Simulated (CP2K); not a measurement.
# Inner-shell spectrum of fluoromethane

Aim: the absorption lines of gas-phase fluoromethane (C K and F K edges), atom by atom, and how they depend on functional, basis and the core-level correction.

Method: linear-response TDDFT with core-valence separation, all-electron GAPW, in CP2K 2026.2.

## (1) The starting structure

Bond lengths: C1–F2 1.357 Å, C1–H3 1.092 Å, C1–H4 1.092 Å, C1–H5 1.092 Å. Angles: F2–C1–H3 108.7°, F2–C1–H4 108.8°, F2–C1–H5 108.7°, H3–C1–H4 110.2°, H3–C1–H5 110.2°, H4–C1–H5 110.2°.

## (2) Geometry

The start structure is a rough guess, built from the bonding pattern.

File run.inp:

```
&GLOBAL
  PROJECT mol
  RUN_TYPE GEO_OPT
  PRINT_LEVEL LOW
&END GLOBAL
&MOTION
  &GEO_OPT
    OPTIMIZER BFGS
    MAX_ITER 60
    MAX_FORCE 6.0E-4
    MAX_DR 6.0E-3
    RMS_DR 3.0E-3
  &END GEO_OPT
&END MOTION
&FORCE_EVAL
  &DFT
    BASIS_SET_FILE_NAME BASIS_MOLOPT_UZH
    POTENTIAL_FILE_NAME POTENTIAL_UZH
    CHARGE 0
    &MGRID
      CUTOFF 320
      REL_CUTOFF 40
    &END MGRID
    &SCF
      EPS_SCF 1.0E-6
      MAX_SCF 60
    &END SCF
    &XC
      &XC_FUNCTIONAL PBE
      &END XC_FUNCTIONAL
    &END XC
  &END DFT
  &SUBSYS
    &CELL
      ABC 9 9 9
      PERIODIC XYZ
    &END CELL
    &TOPOLOGY
      &CENTER_COORDINATES
      &END CENTER_COORDINATES
    &END TOPOLOGY
    &COORD
      C    -0.059800    0.009000    0.006200
      F     1.274800   -0.191500   -0.133200
      H    -0.330000   -0.143200    1.053100
      H    -0.295000    1.030600   -0.298800
      H    -0.589900   -0.704900   -0.627400
    &END COORD
    &KIND C
      BASIS_SET TZV2P-MOLOPT-PBE-GTH-q4
      POTENTIAL GTH-PBE-q4
    &END KIND
    &KIND F
      BASIS_SET TZV2P-MOLOPT-PBE-GTH-q7
      POTENTIAL GTH-PBE-q7
    &END KIND
    &KIND H
      BASIS_SET TZV2P-MOLOPT-PBE-GTH-q1
      POTENTIAL GTH-PBE-q1
    &END KIND
  &END SUBSYS
&END FORCE_EVAL
```

On the command line:

```console
OMP_NUM_THREADS=2 cp2k.psmp -i run.inp -o run.out
```

Numbers of over 12 decimals in the logs are rounded to 6 here.

The log of the run:

```text
 [... set-up and first SCF ...]
    12 DIIS/Diag.  0.66E-06    0.3     0.00000057       -31.7070227740 -1.81E-11
  *** SCF run converged in    12 steps ***
  Electronic density on regular grids:        -13.9999991346        0.0000008654
  Core density on regular grids:               13.9999999994       -0.0000000006
  Total charge density on r-space grids:        0.0000008647
  Total charge density g-space grids:           0.0000008647
  Overlap energy of the core charge distribution:               9.20044e-07
[...]
Total charge density on r-space grids:        0.0000020762
  Total charge density g-space grids:           0.0000020762
  Overlap energy of the core charge distribution:               7.68967e-07
  Self energy of the core charge distribution:                -81.903905
  Core Hamiltonian energy:                                     23.755074
  Hartree energy:                                              33.901764
  Exchange-correlation energy:                                 -7.462139
  Total energy:                                               -31.709206
 ENERGY| Total FORCE_EVAL ( QS ) energy [hartree]            -31.709206
```

It took 44 s on 2 threads of Arm Neoverse V1, shared host; peak memory 0.49 GiB.

The optimisation converged. Bond lengths (Å): C1–F2 1.410, C–H 1.098.

## (3) C K edge, PBEh(45%), aug-cc-pVTZ

One atom of each bonding pattern is excited: C1 (bonded to F and 3 H).

File run.inp:

```
&GLOBAL
  PROJECT mol
  RUN_TYPE ENERGY
  PRINT_LEVEL LOW
&END GLOBAL
&FORCE_EVAL
  &DFT
    BASIS_SET_FILE_NAME EMSL_BASIS_SETS
    POTENTIAL_FILE_NAME POTENTIAL
    AUTO_BASIS RI_XAS MEDIUM
    CHARGE 0
    &MGRID
      CUTOFF 300
      REL_CUTOFF 50
      NGRIDS 5
    &END MGRID
    &QS
      METHOD GAPW
    &END QS
    &POISSON
      PERIODIC NONE
      PSOLVER WAVELET
    &END POISSON
    &SCF
      SCF_GUESS ATOMIC
      EPS_SCF 1.0E-07
      MAX_SCF 60
    &END SCF
    &XC
      &XC_FUNCTIONAL
        &HYB_GGA_XC_PBEH
          _BETA 0.45
        &END HYB_GGA_XC_PBEH
      &END XC_FUNCTIONAL
      &HF
        FRACTION 0.45
        &MEMORY
          MAX_MEMORY 3000
        &END MEMORY
      &END HF
    &END XC
    &XAS_TDP
      &DONOR_STATES
        DEFINE_EXCITED BY_INDEX
        ATOM_LIST 1
        STATE_TYPES 1s
        N_SEARCH 2
        LOCALIZE
      &END DONOR_STATES
      TAMM_DANCOFF T
      N_EXCITED 30
      GRID C 150 200
      &KERNEL
        RI_REGION 3
        &XC_FUNCTIONAL
          &HYB_GGA_XC_PBEH
            _BETA 0.45
          &END HYB_GGA_XC_PBEH
        &END XC_FUNCTIONAL
        &EXACT_EXCHANGE
          FRACTION 0.45
        &END EXACT_EXCHANGE
      &END KERNEL
    &END XAS_TDP
    &LOCALIZE
    &END LOCALIZE
  &END DFT
  &SUBSYS
    &CELL
      ABC 10 10 10
      PERIODIC NONE
    &END CELL
    &TOPOLOGY
      &CENTER_COORDINATES
      &END CENTER_COORDINATES
    &END TOPOLOGY
    &COORD
      C    -0.070507    0.010030    0.008150
      F     1.315945   -0.193571   -0.145386
      H    -0.333530   -0.145299    1.063073
      H    -0.308805    1.038051   -0.297112
      H    -0.603103   -0.709211   -0.628725
    &END COORD
    &KIND C
      BASIS_SET aug-cc-pVTZ
      POTENTIAL ALL
    &END KIND
    &KIND F
      BASIS_SET aug-cc-pVTZ
      POTENTIAL ALL
    &END KIND
    &KIND H
      BASIS_SET aug-cc-pVTZ
      POTENTIAL ALL
    &END KIND
  &END SUBSYS
&END FORCE_EVAL
```

The log of the run:

```text
[banner, memory and clock lines left out]
 [... set-up lines ...]
 [... banner ...]
 TOTAL NUMBERS AND MAXIMUM NUMBERS
  Total number of            - Atomic kinds:                                   3
                             - Atoms:                                          5
                             - Shell sets:                                    53
                             - Shells:                                        55
                             - Primitive Cartesian functions:                 77
                             - Cartesian basis functions:                    185
                             - Spherical basis functions:                    161
  Maximum angular momentum of the orbital basis functions:                     3
 SCF PARAMETERS         Density guess:                                    ATOMIC
                        max_scf:                                              60
                        max_scf_history:                                       0
                        max_diis:                                              4
                        eps_scf:                                        1.00E-07
                        eps_scf_history:                                0.00E+00
                        eps_diis:                                       1.00E-01
                        eps_eigval:                                     1.00E-05
                        level_shift [a.u.]:                             0.000000
                        Mixing method:                           DIRECT_P_MIXING
                        No outer SCF
 Extrapolation method: initial_guess
 Number of electrons:                                                         18
 Number of occupied orbitals:                                                  9
 Number of molecular orbitals:                                                 9
 Number of orbital functions:                                                161
 Number of independent orbital functions:                                    161
 SCF WAVEFUNCTION OPTIMIZATION
  Step     Update method      Time    Convergence         Total energy    Change
     1 P_Mix/Diag. 0.40E+00    9.3     0.20326938      -139.7579925995 -1.40E+02
     2 P_Mix/Diag. 0.40E+00    1.5     0.14129059      -139.6636544408  9.43E-02
     3 P_Mix/Diag. 0.40E+00    1.4     0.09932725      -139.6405265253  2.31E-02
     4 DIIS/Diag.  0.10E-01    1.4     0.07510577      -139.6395106430  1.02E-03
     5 DIIS/Diag.  0.72E-02    1.4     0.01090456      -139.6570021578 -1.75E-02
     6 DIIS/Diag.  0.21E-01    1.5     0.01147650      -139.6564803849  5.22E-04
     7 DIIS/Diag.  0.77E-02    1.5     0.00604098      -139.6570204694 -5.40E-04
     8 DIIS/Diag.  0.63E-03    1.5     0.00030176      -139.6570905816 -7.01E-05
     9 DIIS/Diag.  0.37E-04    1.5     0.00002023      -139.6570908351 -2.53E-07
    10 DIIS/Diag.  0.22E-04    1.5     0.00000299      -139.6570908359 -8.32E-10
    11 DIIS/Diag.  0.13E-04    1.5     0.00000127      -139.6570908360 -5.44E-11
    12 DIIS/Diag.  0.91E-06    1.4     0.00000016      -139.6570908360 -3.02E-11
    13 DIIS/Diag.  0.92E-07    1.4     0.00000003      -139.6570908360 -3.98E-13
  *** SCF run converged in    13 steps ***
  Electronic density on regular grids:        -14.0863177071        3.9136822929
  Core density on regular grids:               18.0000000000       -0.0000000000
  Hard and soft densities (Lebedev):          -86.2716760698      -82.3579937311
  Total Rho_soft + Rho1_hard - Rho1_soft      -18.0000000457
  Total charge density (r-space):              -0.0000000457
  Total Rho_soft + Rho0_soft (g-space):        -0.0000000785
  Overlap energy of the core charge distribution:               2.11862e-06
  Self energy of the core charge distribution:               -137.907558
  Core Hamiltonian energy:                                    -10.555071
  Hartree energy:                                              37.380164
  Exchange-correlation energy:                                 -4.329713
  Hartree-Fock Exchange energy:                                -7.325107
  GAPW| Exc from hard and soft atomic rho1:                    -5.190610
  GAPW| local Eh = 1 center integrals:                        -11.729198
  Total energy:                                              -139.657091
  !===========================================================================!
  !                              XAS TDP                                      !
  !    Starting TDDFPT driven X-rays absorption spectroscopy calculations     !
  !===========================================================================!
  # Create and initialize the XAS_TDP environment
 LOCALIZE| The spread relative to a set of orbitals is computed
 LOCALIZE| Orbitals to be localized: Those with index between          1 and        2
 LOCALIZE| Spread defined by the Berry phase operator
 LOCALIZE| Optimal unitary transformation generated by Jacobi algorithm
  XAS_TDP| Reference calculation: Restricted Closed-Shell Kohn-Sham
  XAS_TDP| Tamm-Dancoff Approximation (TDA): On
  XAS_TDP| Transition Dipole Representation: VELOCITY
  XAS_TDP| EPS_PGF_XAS: 1.0E-05 (= EPS_PGF_ORB)
  XAS_TDP| EPS_FILTER: 1.0E-10
  XAS_TDP| Radial Grid(s) Info: Kind,  na,  nr
                                   C, 150, 200
  XAS_TDP| RI Region's Radius:  3.00 Ang
  XAS_TDP| XC Kernel Functional(s) used for the kernel:
 [... set-up lines ...]
  XAS_TDP| Exact Exchange Kernel: Yes
  EXACT_EXCHANGE| Scale: 0.450
  EXACT_EXCHANGE| Potential : Coulomb
  EXACT_EXCHANGE| EPS_SCREENING: 1.0E-08
  XAS_TDP| Overlap matrix occupation:  1.00
  # Localizing core orbitals for better identification
    Spread Functional     sum_in -w_i ln(|z_in|^2)    sum_in w_i(1-|z_in|^2)
                          sum_in w_i(1-|z_in|^2)/n
    Initial Spread (Berry) :                 0.1403379464        0.1401271658
                                             0.0700635829
    Localization by iterative Jacobi rotation
    Localization  for spin   1 converged in      1 iterations
    Spread Functional     sum_in -w_i ln(|z_in|^2)    sum_in w_i(1-|z_in|^2)
                          sum_in w_i(1-|z_in|^2)/n
    Total Spread (Berry) :                   0.1403379435        0.1401271629
                                             0.0700635814
  # Diagonalize localized MOs wrt the KS matrix in the subspace of each excited
    atom for better donor state identification.
  # Assign the relevant subset of the    2  lowest energy MOs to excited atoms
                    Associated    Associated        Distance to   MO spread (Ang^2)
  Spin  MO index    atom index     atom kind    MO center (Ang)   -w_i ln(|z_ij|^2)
     1         2             1             C          1.405E-04           2.758E-02
  # Integrating the xc kernel on the atomic grids ...
      Excited atom, natoms in RI_REGION:
                 1                    5
  # Computing the RI 3-center Coulomb integrals ...
  # Computing the RI 3-center Exchange integrals for batch    1(/   1) of 1 atoms of kind: C
  # Start of calculations for donor state of type 1s for atom   1 of kind C
    The following localized MO(s) have been associated with the donor state(s)
    based on the overlap with the components of a minimal STO basis:
                                             Spin   MO index     overlap(sum)
                                                1          2          1.00478
    The next best overlap for spin 1 is 0.00000 for MO with index    1
    Mulliken population analysis retricted to the associated MO(s) yields:
                                                  Spin  MO index     charge
                                                     1         2      1.006
    Calculations done:
    First singlet XAS excitation energy (eV):                284.364976
  !===========================================================================!
  !     End of TDDFPT driven X-rays absorption spectroscopy calculations      !
  !===========================================================================!
 ENERGY| Total FORCE_EVAL ( QS ) energy [hartree]           -139.657091
```

Run time: 34 s. Hardware: 2 threads; peak memory 1.5 GiB.

161 basis functions. The leading line of an atom is its first one with 35 % of the strongest within 2.5 eV of its lowest line over the strength cut. The first lines with a strength over 0.0015, states within 0.01 eV together:

| atom | energy (eV) | states | strength, one atom |
| --- | --- | --- | --- |
| C1 (bonded to F and 3 H) | 284.37 | 1 | 0.0509 |
|  | 286.25 | 2 | 0.0550 |
|  | 287.80 | 1 | 0.0155 |
|  | 287.91 | 2 | 0.0187 |
|  | 288.47 | 2 | 0.0202 |
|  | 289.76 | 1 | 0.0044 |
|  | 289.89 | 2 | 0.0023 |

On this uncorrected scale the thresholds (GW2X ionisation energy less its shift, from the run below) lie at C1 287.7 eV; lines above them are discretised continuum.

Broadened with Gaussians of full width 0.5 eV, alike atoms added (oscillator strength per eV; rows of zeros left out):

| E (eV) | sum |
| --- | --- |
| 283.75 | 0.002 |
| 284.00 | 0.022 |
| 284.25 | 0.082 |
| 284.50 | 0.078 |
| 284.75 | 0.019 |
| 285.00 | 0.001 |
| 285.75 | 0.007 |
| 286.00 | 0.053 |
| 286.25 | 0.103 |
| 286.50 | 0.051 |
| 286.75 | 0.006 |
| 287.25 | 0.001 |
| 287.50 | 0.016 |
| 287.75 | 0.054 |
| 288.00 | 0.055 |
| 288.25 | 0.037 |
| 288.50 | 0.040 |
| 288.75 | 0.016 |
| 289.00 | 0.002 |
| 289.25 | 0.001 |
| 289.50 | 0.005 |
| 289.75 | 0.012 |
| 290.00 | 0.008 |
| 290.25 | 0.002 |
| 291.25 | 0.001 |
| 291.50 | 0.009 |
| 291.75 | 0.023 |
| 292.00 | 0.015 |
| 292.25 | 0.009 |
| 292.50 | 0.029 |
| 292.75 | 0.038 |
| 293.00 | 0.020 |
| 293.25 | 0.010 |
| 293.50 | 0.031 |
| 293.75 | 0.037 |
| 294.00 | 0.011 |
| 294.25 | 0.002 |
| 294.50 | 0.003 |
| 294.75 | 0.010 |
| 295.00 | 0.020 |
| 295.25 | 0.012 |
| 295.50 | 0.002 |
| 296.50 | 0.003 |
| 296.75 | 0.006 |
| 297.00 | 0.003 |
| 297.25 | 0.001 |

## (4) GW2X correction, C K edge

Changed: GW2X switched on. The orbitals of the earlier run with this functional and basis are copied in, so most of the SCF is skipped.

run.inp, as its differences from that of step 3:

```diff
@@ -24,3 +24,3 @@
     &SCF
-      SCF_GUESS ATOMIC
+      SCF_GUESS RESTART
       EPS_SCF 1.0E-07
@@ -63,2 +63,4 @@
       &END KERNEL
+      &GW2X
+      &END GW2X
     &END XAS_TDP
```

The log of the run:

```text
 [... SCF ...]
 Total energy:                                              -139.657091
 [...]
  # Start of calculations for donor state of type 1s for atom   1 of kind C
    The following localized MO(s) have been associated with the donor state(s)
    based on the overlap with the components of a minimal STO basis:
                                             Spin   MO index     overlap(sum)
                                                1          2          1.00478
    The next best overlap for spin 1 is 0.00000 for MO with index    1
    Mulliken population analysis retricted to the associated MO(s) yields:
                                                  Spin  MO index     charge
                                                     1         2      1.006
    - GW2X correction for donor MO with spin  1 and MO index    2:
                             iteration                convergence (eV)
                                     1                       11.867778
                                     2                        1.327116
                                     3                        0.012696
                                     4                       -0.000017
      Final GW2X shift for this donor MO (eV):   5.859316
    Calculations done:
    First singlet XAS excitation energy (eV):                290.224291
    Ionization potentials for XPS (GW2X):                    293.583718
  !===========================================================================!
  !     End of TDDFPT driven X-rays absorption spectroscopy calculations      !
  !===========================================================================!
 ENERGY| Total FORCE_EVAL ( QS ) energy [hartree]           -139.089676
```

Wall time 18 s (2 threads); peak memory 1.5 GiB; 29 s of CPU time.

The closing ENERGY line (-139.090 Ha) differs from the SCF total energy (-139.657 Ha); it is printed after the GW2X step and isn't used here.

Against PBEh(45%) in aug-cc-pVTZ, the leading line moves by +5.85 eV, to 290.22 eV.

| atom | GW2X shift (eV) | core ionisation energy (eV) | leading line (eV) | term value (eV) |
| --- | --- | --- | --- | --- |
| C1 | 5.86 | 293.58 | 290.22 | 3.36 |

## (5) F K edge, PBEh(45%), aug-cc-pVTZ

One atom of each bonding pattern is excited: F2 (bonded to C).

run.inp, as its differences from that of step 4:

```diff
@@ -44,3 +44,3 @@
         DEFINE_EXCITED BY_INDEX
-        ATOM_LIST 1
+        ATOM_LIST 2
         STATE_TYPES 1s
@@ -51,3 +51,3 @@
       N_EXCITED 30
-      GRID C 150 200
+      GRID F 150 200
       &KERNEL
@@ -63,4 +63,2 @@
       &END KERNEL
-      &GW2X
-      &END GW2X
     &END XAS_TDP
```

The log of the run:

```text
 [... SCF ...]
 Total energy:                                              -139.657091
 [...]
  # Start of calculations for donor state of type 1s for atom   2 of kind F
    The following localized MO(s) have been associated with the donor state(s)
    based on the overlap with the components of a minimal STO basis:
                                             Spin   MO index     overlap(sum)
                                                1          1          0.99901
    The next best overlap for spin 1 is 0.00000 for MO with index    1
    Mulliken population analysis retricted to the associated MO(s) yields:
                                                  Spin  MO index     charge
                                                     1         1      0.999
    Calculations done:
    First singlet XAS excitation energy (eV):                681.740577
  !===========================================================================!
  !     End of TDDFPT driven X-rays absorption spectroscopy calculations      !
  !===========================================================================!
 ENERGY| Total FORCE_EVAL ( QS ) energy [hartree]           -139.657091
```

The job ended after 16 s (2 threads; peak memory 1.4 GiB).

161 basis functions. The leading line of an atom is its first one with 35 % of the strongest within 2.5 eV of its lowest line over the strength cut. The first lines with a strength over 0.0015, states within 0.01 eV together:

| atom | energy (eV) | states | strength, one atom |
| --- | --- | --- | --- |
| F2 (bonded to C) | 681.74 | 1 | 0.0305 |
|  | 683.06 | 1 | 0.0022 |
|  | 684.75 | 1 | 0.0108 |
|  | 685.51 | 2 | 0.0079 |
|  | 686.74 | 2 | 0.0132 |
|  | 689.36 | 1 | 0.0027 |
|  | 689.80 | 1 | 0.0074 |

On this uncorrected scale the thresholds (GW2X ionisation energy less its shift, from the run below) lie at F2 684.8 eV; lines above them are discretised continuum.

Broadened with Gaussians of full width 0.5 eV, alike atoms added (oscillator strength per eV; rows of zeros left out):

| E (eV) | sum |
| --- | --- |
| 681.25 | 0.004 |
| 681.50 | 0.030 |
| 681.75 | 0.057 |
| 682.00 | 0.027 |
| 682.25 | 0.003 |
| 682.75 | 0.001 |
| 683.00 | 0.004 |
| 683.25 | 0.003 |
| 683.50 | 0.001 |
| 684.00 | 0.001 |
| 684.25 | 0.002 |
| 684.50 | 0.010 |
| 684.75 | 0.020 |
| 685.00 | 0.011 |
| 685.25 | 0.008 |
| 685.50 | 0.015 |
| 685.75 | 0.009 |
| 686.00 | 0.002 |
| 686.25 | 0.002 |
| 686.50 | 0.014 |
| 686.75 | 0.025 |
| 687.00 | 0.012 |
| 687.25 | 0.001 |
| 689.00 | 0.001 |
| 689.25 | 0.005 |
| 689.50 | 0.010 |
| 689.75 | 0.016 |
| 690.00 | 0.014 |
| 690.25 | 0.007 |
| 690.50 | 0.002 |
| 692.00 | 0.001 |
| 692.25 | 0.001 |
| 692.75 | 0.001 |
| 693.00 | 0.001 |
| 693.25 | 0.005 |
| 693.50 | 0.022 |
| 693.75 | 0.038 |
| 694.00 | 0.018 |
| 694.25 | 0.002 |

(Continued in part 2 of 3.)

[Banner, clock and machine lines of the logs are left out without a mark of their own.]

[Logs are printed without paths, hosts, clocks, repeated set-up lines and the standing remarks that a program may print on its own settings, such as how far it seeks lower states.]

[Hosts, paths, dates, database ids (printed as entryN), source tags and the programs' standing remarks are cut or masked in the printed files.]
